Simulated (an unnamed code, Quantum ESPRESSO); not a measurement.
# Thickness dependence of 2H-MoSe2, part 4 of 8

Wanted: polarisability and band edges of 2H-MoSe2, layer by layer.

Quantum ESPRESSO 7.5; plane-wave DFT, PBEsol, GBRV ultrasoft pseudopotentials; geometry by the unnamed code with PAW datasets.

So far. Step 6 (Potential by pp.x, 1 layer): The slope in the vacuum is 0.100 eV/Å for an applied 0.10 V/Å, as it should be. Step 7 (Band structure, 1 layer: no field): Along this path the valence top lies at K and the conduction bottom at K.

## 9. Geometry from the unnamed code, 2 layers

Level of this step: plane-wave DFT, PBE-D3(BJ), unnamed-code PAW (unnamed code).

System of this step: 2H-MoSe2, 2 layers, AA' stacking. The cell holds 6 atoms: 4 Se and 2 Mo. Cell: a = 3.320 Å, b = 3.320 Å, c = 27.362 Å, α = 90.0°, β = 90.0°, γ = 120.0°. It derives from MoSe2. Vacuum lies along c.

File input.yaml:

```yaml
crystal:
  lattice:
    - [3.32, 0.0, 0.0]
    - [-1.66, 2.8752043406, 0.0]
    - [0.0, 0.0, 27.3621273471]
  atoms:
    - { symbol: Se, position: [0.3333333333, 0.6666666667, 0.3106483605] }
    - { symbol: Mo, position: [0.0, 0.0, 0.3751730158] }
    - { symbol: Se, position: [0.3333333333, 0.6666666667, 0.4396976712] }
    - { symbol: Se, position: [0.0, 0.0, 0.5603023288] }
    - { symbol: Mo, position: [0.3333333333, 0.6666666667, 0.6248269842] }
    - { symbol: Se, position: [0.0, 0.0, 0.6893516395] }
kpoints:
  mp_grid: { grid: [12, 12, 1] }
hamiltonian:
  xc: pbe
  dispersion: d3bj
scf:
  occupations: { method: fermi_dirac, width: 0.05 }
  convergence: { dr2_threshold: 1.0e-08 }
efield:
  axis: 3
  dipole_correction: true
  ramp_position: 0.97
  ramp_width: 0.04
relax:
  f_tol: 0.01
  cell: { fix: [c, alpha, beta] }
output:
  write_potential: true
  write_density: true
  volumetric_format: npy
```

On the command line:

```sh
> dft run input.yaml --threads 4 --pin off --max-ram 16384MiB --backend cpu --events-out ev --progress --plain --runs-dir out
```

Numbers of over 12 decimals in the logs are rounded to 6 here.

The program printed:

```text
[...]
Crystal: 6 atoms, lattice volume = 261.190 Å³
Basis set: ecut = 420 eV, 5191 PW (Γ), exchange–correlation on 48×48×384 points (8 copies of the dense FFT grid, shifted against one another)
Bands: 56, of which v1, the nominal top of the filled ones, is band 46 counted from 1 (45 counted from 0)
Symmetry: 6 space group operations
k-points: 19 of 144 (time reversal used)
[...]
SCF iter   1: F=—  HF=-31794.464396 eV  |F-HF|=—  |Δ(HF+E_count)|=         —  Δρ=4.17e-3  dr2=1.94e-1  ethr=1.77e-3  p=-0.000 e·Å  D=-1.02e-5 V/Å  ΔV_dip=0.00 eV  dr2_dipole=1.24e-8  V_vac-E_F(+/−)=4.38/4.38 eV  ⟨swp⟩=9.0  Hψ=4285  notcnv=0
[...]
SCF iter  11: F=-31794.462104 eV  HF=-31794.462104 eV  |F-HF|=1.01e-9  |Δ(HF+E_count)|=   3.99e-9  Δρ=3.12e-7  dr2=3.27e-10  ethr=1.09e-11  p=0.000 e·Å  D=3.38e-6 V/Å  ΔV_dip=-0.00 eV  dr2_dipole=4.10e-11  V_vac-E_F(+/−)=4.63/4.63 eV  ⟨swp⟩=6.7  Hψ=5930  notcnv=0
SCF 1 converged in 11 iterations: F = -31794.462104 eV  dr2 = 3.27e-10
[...]
relax step   1: F+E_penalty+E_count = -31794.46210369 eV  Δ(F+E_penalty+E_count) = +0.000e0 eV  max|allowed force component| = 1.482e0 eV/Å  Δτ_max = 0.0000 Å  P = -4.389 GPa  Ω = 261.190 Å³  fix = [c, alpha, beta]  reactions: c -6.689 GPa  (11 SCF iters, accepted)
Crystal: 6 atoms, lattice volume = 254.946 Å³
Basis set: ecut = 420 eV, 5059 PW (Γ), exchange–correlation on 48×48×384 points (8 copies of the dense FFT grid, shifted against one another)
[...]
SCF iter  11: F=-31794.518586 eV  HF=-31794.518586 eV  |F-HF|=3.56e-9  |Δ(HF+E_count)|=   2.03e-9  Δρ=8.03e-7  dr2=4.99e-9  ethr=1.09e-11  p=-0.000 e·Å  D=-4.08e-6 V/Å  ΔV_dip=0.00 eV  dr2_dipole=5.56e-10  V_vac-E_F(+/−)=4.61/4.61 eV  ⟨swp⟩=9.0  Hψ=6355  notcnv=0
SCF 2 converged in 11 iterations: F = -31794.518586 eV  dr2 = 4.99e-9
relax step   2: F+E_penalty+E_count = -31794.51858600 eV  Δ(F+E_penalty+E_count) = -5.648e-2 eV  max|allowed force component| = 1.672e0 eV/Å  Δτ_max = 0.1946 Å  P = +3.544 GPa  Ω = 254.946 Å³  energy of the carried Pulay correction = +3.691e-4 eV  fix = [c, alpha, beta]  reactions: c +5.949 GPa  (11 SCF iters, accepted)
Crystal: 6 atoms, lattice volume = 253.850 Å³
Basis set: ecut = 420 eV, 5035 PW (Γ), exchange–correlation on 48×48×384 points (8 copies of the dense FFT grid, shifted against one another)
[...]
SCF iter  10: F=-31794.815481 eV  HF=-31794.815481 eV  |F-HF|=6.43e-9  |Δ(HF+E_count)|=   1.24e-8  Δρ=1.25e-6  dr2=6.49e-9  ethr=1.09e-11  p=0.000 e·Å  D=6.83e-6 V/Å  ΔV_dip=-0.00 eV  dr2_dipole=1.24e-9  V_vac-E_F(+/−)=4.58/4.58 eV  ⟨swp⟩=9.9  Hψ=7262  notcnv=0
SCF 3 converged in 10 iterations: F = -31794.815481 eV  dr2 = 6.49e-9
[...]
relax step   3: F+E_penalty+E_count = -31794.81548087 eV  Δ(F+E_penalty+E_count) = -2.969e-1 eV  max|allowed force component| = 2.159e-1 eV/Å  Δτ_max = 0.1903 Å  P = -0.489 GPa  Ω = 253.850 Å³  energy of the carried Pulay correction = +4.348e-4 eV  fix = [c, alpha, beta]  reactions: c -1.185 GPa  (10 SCF iters, accepted)
[...]
relax step   4: F+E_penalty+E_count = -31794.82736821 eV  Δ(F+E_penalty+E_count) = -1.189e-2 eV  max|allowed force component| = 1.256e-1 eV/Å  Δτ_max = 0.1948 Å  P = -0.004 GPa  Ω = 254.711 Å³  energy of the carried Pulay correction = +3.831e-4 eV  fix = [c, alpha, beta]  reactions: c +0.013 GPa  (12 SCF iters, accepted)
[...]
relax step   5: F+E_penalty+E_count = -31794.83310060 eV  Δ(F+E_penalty+E_count) = -5.732e-3 eV  max|allowed force component| = 8.677e-3 eV/Å  Δτ_max = 0.0567 Å  P = +0.017 GPa  Ω = 254.797 Å³  energy of the carried Pulay correction = +3.780e-4 eV  fix = [c, alpha, beta]  reactions: c +0.014 GPa  (11 SCF iters, accepted)
[...]
SCF iter   4: F=-31794.832688 eV  HF=-31794.832688 eV  |F-HF|=4.42e-9  |Δ(HF+E_count)|=   1.13e-9  Δρ=1.68e-6  dr2=5.93e-9  ethr=1.09e-11  p=-0.000 e·Å  D=-8.56e-7 V/Å  ΔV_dip=0.00 eV  dr2_dipole=1.11e-9  V_vac-E_F(+/−)=4.52/4.52 eV  ⟨swp⟩=11.0  Hψ=7263  notcnv=0
SCF 6 converged in 4 iterations: F = -31794.832688 eV  dr2 = 5.93e-9
relax step   6: F+E_penalty+E_count = -31794.83268758 eV  Δ(F+E_penalty+E_count) = +4.130e-4 eV  max|allowed force component| = 8.637e-3 eV/Å  Δτ_max = 0.0000 Å  P = +0.019 GPa  Ω = 254.797 Å³  fix = [c, alpha, beta]  reactions: c +0.016 GPa  stress off target by 1.98e-2 GPa on what of the cell is left free  SCF on the basis re-selected at this cell (its energy is not comparable with the rows above)  (4 SCF iters)
[...]
SCF converged after 4 iterations
Free energy (F): -31794.832688 eV
[...]
Internal energy: -31794.832687 eV  (E = F + TS)
E sigma→0 (E₀):  -31794.832687 eV
Entropy (-TS):   -0.000001 eV (-0.000 meV/atom)
Fermi energy:    3.723155 eV
Dipole field:    D = -0.000041 V/Å  (p = -0.000057 e·Å, saw-weighted, corrected)
Work function:   Φ+ = 4.5181 eV   Φ− = 4.5170 eV
[...]
--- Forces (eV/Å), atoms counted from 1 ---
  atom   1  Se     0.00000000    -0.00000000    -0.00277489
  atom   2  Mo    -0.00000000     0.00000000     0.00245392
  atom   3  Se     0.00000000    -0.00000000    -0.00862835
  atom   4  Se    -0.00000000     0.00000000     0.00863877
  atom   5  Mo     0.00000000    -0.00000000    -0.00245091
  atom   6  Se    -0.00000000     0.00000000     0.00277508
  max |Σ_I F_I| component: 1.36e-5 eV/Å
--- Stress (GPa, compression-positive) ---
        0.019797       0.000000      -0.000000
        0.000000       0.019797       0.000000
       -0.000000       0.000000       0.015996
  P = ⅓ Tr σ = 0.0185 GPa (0.185 kbar)
--- Band table (eV; the first three rows and the last of 19) ---
  k-point 0: bands = [... 42 lower, 1.8701, 1.8701, 2.4360, 3.2124, 5.8366, 5.8366, 5.8963, 5.8963, ... 6 higher]
  k-point 1: bands = [... 42 lower, 1.8821, 2.1053, 2.4428, 3.0944, 5.6072, 5.6129, 5.6881, 5.7523, ... 6 higher]
  k-point 2: bands = [... 42 lower, 1.7504, 2.0937, 2.3622, 2.6631, 4.9707, 5.1756, 5.2997, 5.5122, ... 6 higher]
  k-point 18: bands = [... 42 lower, 0.8221, 0.8221, 2.8849, 3.0099, 4.5243, 4.5243, 5.1672, 5.7656, ... 6 higher]
--- Relaxed structure (5 steps of the walk, 5 accepted, 1 SCFs on fresh bases) ---
[...]
cell:  # Å, volume = 254.7967 Å³
    - [3.279115, 0.0, 0]
    - [-1.639558, 2.839797, 0]
    - [0, 0, 27.3621273471]
  atoms:
    - { symbol: Se, position: [0.333333, 0.666667, 0.322513] }
    - { symbol: Mo, position: [0, -2.7755575615628926e-17, 0.383725] }
    - { symbol: Se, position: [0.333333, 0.666667, 0.444937] }
    - { symbol: Se, position: [0, -2.77555756156289e-17, 0.555063] }
    - { symbol: Mo, position: [0.333333, 0.666667, 0.616275] }
    - { symbol: Se, position: [0, -2.7755575615628907e-17, 0.677487] }
```

Elapsed: 46 s, on 4 threads of Arm Neoverse V1, shared host; peak memory 0.72 GiB.

The steps of the relaxation:

| step | energy less that of the first step (eV) | largest force component (eV/Å) | pressure (GPa) | volume (Å³) |
| --- | --- | --- | --- | --- |
| 1 | 0.0000 | 1.4818 | -4.39 | 261.19 |
| 2 | -0.0565 | 1.6719 | 3.54 | 254.95 |
| 3 | -0.3534 | 0.2159 | -0.49 | 253.85 |
| 4 | -0.3653 | 0.1256 | 0.00 | 254.71 |
| 5 | -0.3710 | 0.0087 | 0.02 | 254.80 |
| 6* | -0.3706 | 0.0086 | 0.02 | 254.80 |

Relaxation steps marked * repeat the geometry before them on a plane-wave basis chosen anew for their cell, so energy and pressure can jump there.

Forces are held to the 6 operations that the run works with; a distortion that breaks them can't arise in this run.

| cell as run | before | after | change |
| --- | --- | --- | --- |
| a (Å) | 3.320 | 3.279 | -1.2 % |
| b (Å) | 3.320 | 3.279 | -1.2 % |

The atoms that moved most (Å, along periodic axes as changes of fractional coordinates times the final cell, across vacuum about the mean position):

| atom | dx | dy | dz | length |
| --- | --- | --- | --- | --- |
| Se6 | 0.000 | 0.000 | -0.325 | 0.325 |
| Se1 | 0.000 | 0.000 | 0.325 | 0.325 |
| Mo2 | 0.000 | 0.000 | 0.234 | 0.234 |
| Mo5 | 0.000 | 0.000 | -0.234 | 0.234 |
| Se4 | 0.000 | 0.000 | -0.143 | 0.143 |
| Se3 | 0.000 | 0.000 | 0.143 | 0.143 |

Final coordinates:

```cif
data_structure
_symmetry_space_group_name_H-M 'P 1'
_symmetry_Int_Tables_number 1
_cell_length_a 3.2791
_cell_length_b 3.2791
_cell_length_c 27.3621
_cell_angle_alpha 90.000
_cell_angle_beta 90.000
_cell_angle_gamma 120.000
_cell_volume 254.80
loop_
_atom_site_label
_atom_site_type_symbol
_atom_site_fract_x
_atom_site_fract_y
_atom_site_fract_z
_atom_site_occupancy
Se1 Se 0.33333 0.66667 0.32251 1
Mo2 Mo 0.00000 0.00000 0.38373 1
Se3 Se 0.33333 0.66667 0.44494 1
Se4 Se 0.00000 0.00000 0.55506 1
Mo5 Mo 0.33333 0.66667 0.61627 1
Se6 Se 0.00000 0.00000 0.67749 1
```

Read from the output:

```
free energy                                                      : -31794.8327 eV
Fermi energy                                                     : 3.723 eV
gap by band count                                                : 1.108 eV
dipole along the normal                                          : -5.72e-5 e·Å
vacuum level at the upper face over a Fermi level inside the gap : 4.518 eV
vacuum level at the lower face over a Fermi level inside the gap : 4.517 eV
```

## 10. Ground state, 2 layers: no field

Level of this step: plane-wave DFT, PBEsol, GBRV ultrasoft pseudopotentials (Quantum ESPRESSO 7.5).

File n2.f0.in:

```
&control
  prefix = 'n2.f0'
  outdir = './out'
  pseudo_dir = './pseudo'
  calculation = 'scf'
  tprnfor = .true.
  tefield = .true.
  dipfield = .true.
/
&system
  ibrav = 0
  nat = 6
  ntyp = 2
  ecutwfc = 40
  ecutrho = 200
  occupations = 'smearing'
  smearing = 'fd'
  degauss = 0.004
  edir = 3
  emaxpos = 0.97
  eopreg = 0.04
  eamp = 0.0
  nbnd = 30
/
&electrons
  conv_thr = 1e-09
  mixing_beta = 0.4
  electron_maxstep = 120
  mixing_mode = 'plain'
/
ATOMIC_SPECIES
  Se  78.9710  se_pbesol_v1.uspp.F.UPF
  Mo  95.9500  mo_pbesol_v1.uspp.F.UPF
CELL_PARAMETERS angstrom
  3.27911517299603 0.00000000000000 0.00000000000000
  -1.63955758649802 2.83979704174957 0.00000000000000
  0.00000000000000 0.00000000000000 27.36212734710000
ATOMIC_POSITIONS crystal
  Se  0.333333333333 0.666666666667 0.322513137846
  Mo  -0.000000000000 -0.000000000000 0.383725336426
  Se  0.333333333333 0.666666666667 0.444937272683
  Se  0.000000000000 -0.000000000000 0.555062718234
  Mo  0.333333333333 0.666666666667 0.616274685888
  Se  -0.000000000000 -0.000000000000 0.677486848922
K_POINTS automatic
  12 12 1 0 0 0
```

On the command line:

```sh
> OMP_NUM_THREADS=1 mpirun -n 4 pw.x -nk 4 -in n2.f0.in > n2.f0.out
```

The program printed:

```text
[banner, memory and clock lines left out]
Program PWSCF v.7.5 starts
[...]
number of electrons       =        52.00
     number of Kohn-Sham states=           30
     kinetic-energy cutoff     =      40.0000  Ry
     charge density cutoff     =     200.0000  Ry
[...]
number of k points=    74  Fermi-Dirac smearing, width (Ry)=  0.0040
[...]
Dense  grid:    81821 G-vectors     FFT dimensions: (  27,  27, 240)
[...]
negative rho (up, down):  3.488E-03 0.000E+00
[...]
Starting wfcs are   42 randomized atomic wfcs
[...]
negative rho (up, down):  3.514E-03 0.000E+00
[...]
estimated scf accuracy    <       0.43524720 Ry
[...]
negative rho (up, down):  3.501E-03 0.000E+00
[...]
estimated scf accuracy    <       0.91438036 Ry
[...]
negative rho (up, down):  3.596E-03 0.000E+00
[...]
estimated scf accuracy    <       0.02199281 Ry
[...]
negative rho (up, down):  3.629E-03 0.000E+00
[...]
estimated scf accuracy    <       0.14345857 Ry
[...]
negative rho (up, down):  3.572E-03 0.000E+00
[...]
estimated scf accuracy    <       0.02792092 Ry
[...]
negative rho (up, down):  3.587E-03 0.000E+00
[...]
estimated scf accuracy    <       0.00755923 Ry
[...]
negative rho (up, down):  3.591E-03 0.000E+00
[...]
estimated scf accuracy    <       0.00102635 Ry
[...]
negative rho (up, down):  3.592E-03 0.000E+00
[...]
estimated scf accuracy    <       0.00007793 Ry
[...]
negative rho (up, down):  3.593E-03 0.000E+00
[...]
estimated scf accuracy    <       0.00002833 Ry
[...]
negative rho (up, down):  3.592E-03 0.000E+00
[...]
estimated scf accuracy    <       0.00001675 Ry
[...]
negative rho (up, down):  3.592E-03 0.000E+00
[...]
estimated scf accuracy    <       0.00000469 Ry
[...]
negative rho (up, down):  3.591E-03 0.000E+00
[...]
estimated scf accuracy    <       0.00000361 Ry
[...]
negative rho (up, down):  3.591E-03 0.000E+00
[...]
estimated scf accuracy    <       0.00000021 Ry
[...]
negative rho (up, down):  3.590E-03 0.000E+00
[...]
estimated scf accuracy    <       0.00000002 Ry
[...]
negative rho (up, down):  3.590E-03 0.000E+00
[...]
Total length         49.6386 bohr
[...]
estimated scf accuracy    <          5.1E-09 Ry
[...]
negative rho (up, down):  3.590E-03 0.000E+00
[...]
Computed dipole along edir(3) :
        Dipole                0.0000 Ry au,          0.0000 Debye
        Dipole field          0.0000 Ry au,
        Potential amp.       -0.0000 Ry
        Total length         49.6386 bohr
[...]
the Fermi energy is     2.7560 ev
!    total energy              =    -452.20789244 Ry
     estimated scf accuracy    <          6.8E-10 Ry
     smearing contrib. (-TS)   =      -0.00000027 Ry
     internal energy E=F+TS    =    -452.20789217 Ry
[...]
one-electron contribution =   -2987.45733202 Ry
     hartree contribution      =    1500.56298518 Ry
     xc contribution           =    -156.23322707 Ry
     ewald contribution        =    1190.91968174 Ry
     electric field correction =       0.00000000 Ry
     convergence has been achieved in  16 iterations
     negative rho (up, down):  3.590E-03 0.000E+00
[...]
Total force =     0.022095     Total SCF correction =     0.000093
[...]
```

Read from the output:

```
free energy                          : -6152.6018 eV
Fermi energy                         : 2.756 eV
dipole along the normal              : 0 e·Å
valence top, on the run's zero       : 2.263 eV
conduction bottom, on the run's zero : 3.342 eV
gap by band count                    : 1.079 eV
```

## 11. Potential by pp.x, 2 layers

File n2.f0.pot.in:

```
&inputpp
  prefix = 'n2.f0'
  outdir = './out'
  filplot = 'n2.f0.pot.dat'
  plot_num = 11
/
```

On the command line:

```sh
> OMP_NUM_THREADS=1 mpirun -n 4 pp.x -in n2.f0.pot.in > n2.f0.pot.out
```

This step gave:

| Quantity | Value |
| --- | --- |
| slope of the potential above | 4.57e-5 eV/Å |
| upper vacuum line continued to the top atoms, over the valence top | 5.085 eV |
| slope of the potential below | -2.94e-5 eV/Å |
| lower vacuum line continued to the bottom atoms, over the valence top | 5.086 eV |
| vacuum level at the upper face over the valence top of the mesh | 5.086 eV |
| vacuum level at the lower face over the valence top of the mesh | 5.086 eV |

## 12. Ground state, 2 layers: field 0.1 V/Å

n2.f1.in is the input of step 10 with these lines changed:

```diff
@@ -1,3 +1,3 @@
 &control
-  prefix = 'n2.f0'
+  prefix = 'n2.f1'
   outdir = './out'
@@ -21,3 +21,3 @@
   eopreg = 0.04
-  eamp = 0.0
+  eamp = 0.00194469
   nbnd = 30
@@ -29,2 +29,3 @@
   mixing_mode = 'plain'
+  startingpot = 'file'
 /
```

On the command line:

```sh
> cp -r out/n2.f0.save out/n2.f1.save
> OMP_NUM_THREADS=1 mpirun -n 4 pw.x -nk 4 -in n2.f1.in > n2.f1.out
```

The program printed:

```text
[banner, memory and clock lines left out]
Program PWSCF v.7.5 starts
[...]
number of electrons       =        52.00
     number of Kohn-Sham states=           30
     kinetic-energy cutoff     =      40.0000  Ry
     charge density cutoff     =     200.0000  Ry
[...]
number of k points=    74  Fermi-Dirac smearing, width (Ry)=  0.0040
[...]
Dense  grid:    81821 G-vectors     FFT dimensions: (  27,  27, 240)
[...]
The initial density is read from file :
[...]
negative rho (up, down):  3.590E-03 0.000E+00
[...]
Starting wfcs are   42 randomized atomic wfcs
[...]
negative rho (up, down):  3.588E-03 0.000E+00
[...]
estimated scf accuracy    <       0.02904924 Ry
[...]
negative rho (up, down):  3.586E-03 0.000E+00
[...]
estimated scf accuracy    <       4.19911066 Ry
[...]
negative rho (up, down):  3.581E-03 0.000E+00
[...]
estimated scf accuracy    <       0.02312718 Ry
[...]
negative rho (up, down):  3.582E-03 0.000E+00
[...]
estimated scf accuracy    <       0.00464348 Ry
[...]
negative rho (up, down):  3.580E-03 0.000E+00
[...]
estimated scf accuracy    <       0.00392994 Ry
[...]
negative rho (up, down):  3.580E-03 0.000E+00
[...]
estimated scf accuracy    <       0.00348281 Ry
[...]
negative rho (up, down):  3.580E-03 0.000E+00
[...]
estimated scf accuracy    <       0.00244711 Ry
[...]
negative rho (up, down):  3.581E-03 0.000E+00
[...]
estimated scf accuracy    <       0.00177282 Ry
[...]
negative rho (up, down):  3.582E-03 0.000E+00
[...]
estimated scf accuracy    <       0.00122336 Ry
[...]
negative rho (up, down):  3.588E-03 0.000E+00
[...]
estimated scf accuracy    <       0.00083085 Ry
[...]
negative rho (up, down):  3.589E-03 0.000E+00
[...]
estimated scf accuracy    <       0.00001466 Ry
[...]
negative rho (up, down):  3.589E-03 0.000E+00
[...]
estimated scf accuracy    <       0.00000175 Ry
[...]
negative rho (up, down):  3.589E-03 0.000E+00
[...]
estimated scf accuracy    <       0.00000062 Ry
[...]
negative rho (up, down):  3.589E-03 0.000E+00
[...]
estimated scf accuracy    <       0.00000017 Ry
[...]
negative rho (up, down):  3.589E-03 0.000E+00
[...]
estimated scf accuracy    <       0.00000003 Ry
[...]
negative rho (up, down):  3.589E-03 0.000E+00
[...]
estimated scf accuracy    <       0.00000003 Ry
[...]
negative rho (up, down):  3.589E-03 0.000E+00
[...]
estimated scf accuracy    <          3.7E-09 Ry
[...]
negative rho (up, down):  3.589E-03 0.000E+00
[...]
estimated scf accuracy    <          1.8E-09 Ry
[...]
negative rho (up, down):  3.589E-03 0.000E+00
[...]
Computed dipole along edir(3) :
        Dipole                0.1096 Ry au,          0.2785 Debye
        Dipole field          0.0008 Ry au,
        E field amplitude [Ha a.u.]:  1.9447E-03
        Potential amp.        0.1136 Ry
        Total length         49.6386 bohr
[...]
the Fermi energy is     2.7712 ev
!    total energy              =    -452.20810547 Ry
     estimated scf accuracy    <          4.8E-10 Ry
     smearing contrib. (-TS)   =      -0.00000028 Ry
     internal energy E=F+TS    =    -452.20810520 Ry
[...]
one-electron contribution =   -2987.45686094 Ry
     hartree contribution      =    1500.56262169 Ry
     xc contribution           =    -156.23320924 Ry
     ewald contribution        =    1190.91968174 Ry
     electric field correction =      -0.00033845 Ry
     convergence has been achieved in  19 iterations
     negative rho (up, down):  3.589E-03 0.000E+00
[...]
Total force =     0.022099     Total SCF correction =     0.000119
[...]
```

Numbers from this step:

| Item | Value |
| --- | --- |
| free energy | -6152.6047 eV |
| Fermi energy | 2.771 eV |
| dipole along the normal | 0.05798 e·Å |
| valence top, on the run's zero | 2.280 eV |
| conduction bottom, on the run's zero | 3.355 eV |
| gap by band count | 1.075 eV |

## 13. Potential by pp.x, 2 layers

File n2.f1.pot.in:

```
&inputpp
  prefix = 'n2.f1'
  outdir = './out'
  filplot = 'n2.f1.pot.dat'
  plot_num = 11
/
```

On the command line:

```sh
> OMP_NUM_THREADS=1 mpirun -n 4 pp.x -in n2.f1.pot.in > n2.f1.pot.out
```

This step gave:

* slope of the potential above: 0.1000 eV/Å
* upper vacuum line continued to the top atoms, over the valence top: 5.007 eV
* slope of the potential below: 0.09996 eV/Å
* lower vacuum line continued to the bottom atoms, over the valence top: 5.163 eV

The slope in the vacuum is 0.100 eV/Å for an applied 0.10 V/Å, as it should be.

(Part 4 of 8 ends here.)

[Logs are printed without paths, hosts, clocks, repeated set-up lines and the standing remarks that a program may print on its own settings, such as how far it seeks lower states.]

[Hosts, paths, dates, database ids (printed as entryN), source tags and the programs' standing remarks are cut or masked in the printed files.]

[Maps of the electrostatic potential energy from the unnamed code leave out the sawtooth potential of an applied field or a dipole correction, so their vacuum need not be flat; planar profiles and work functions include it.]
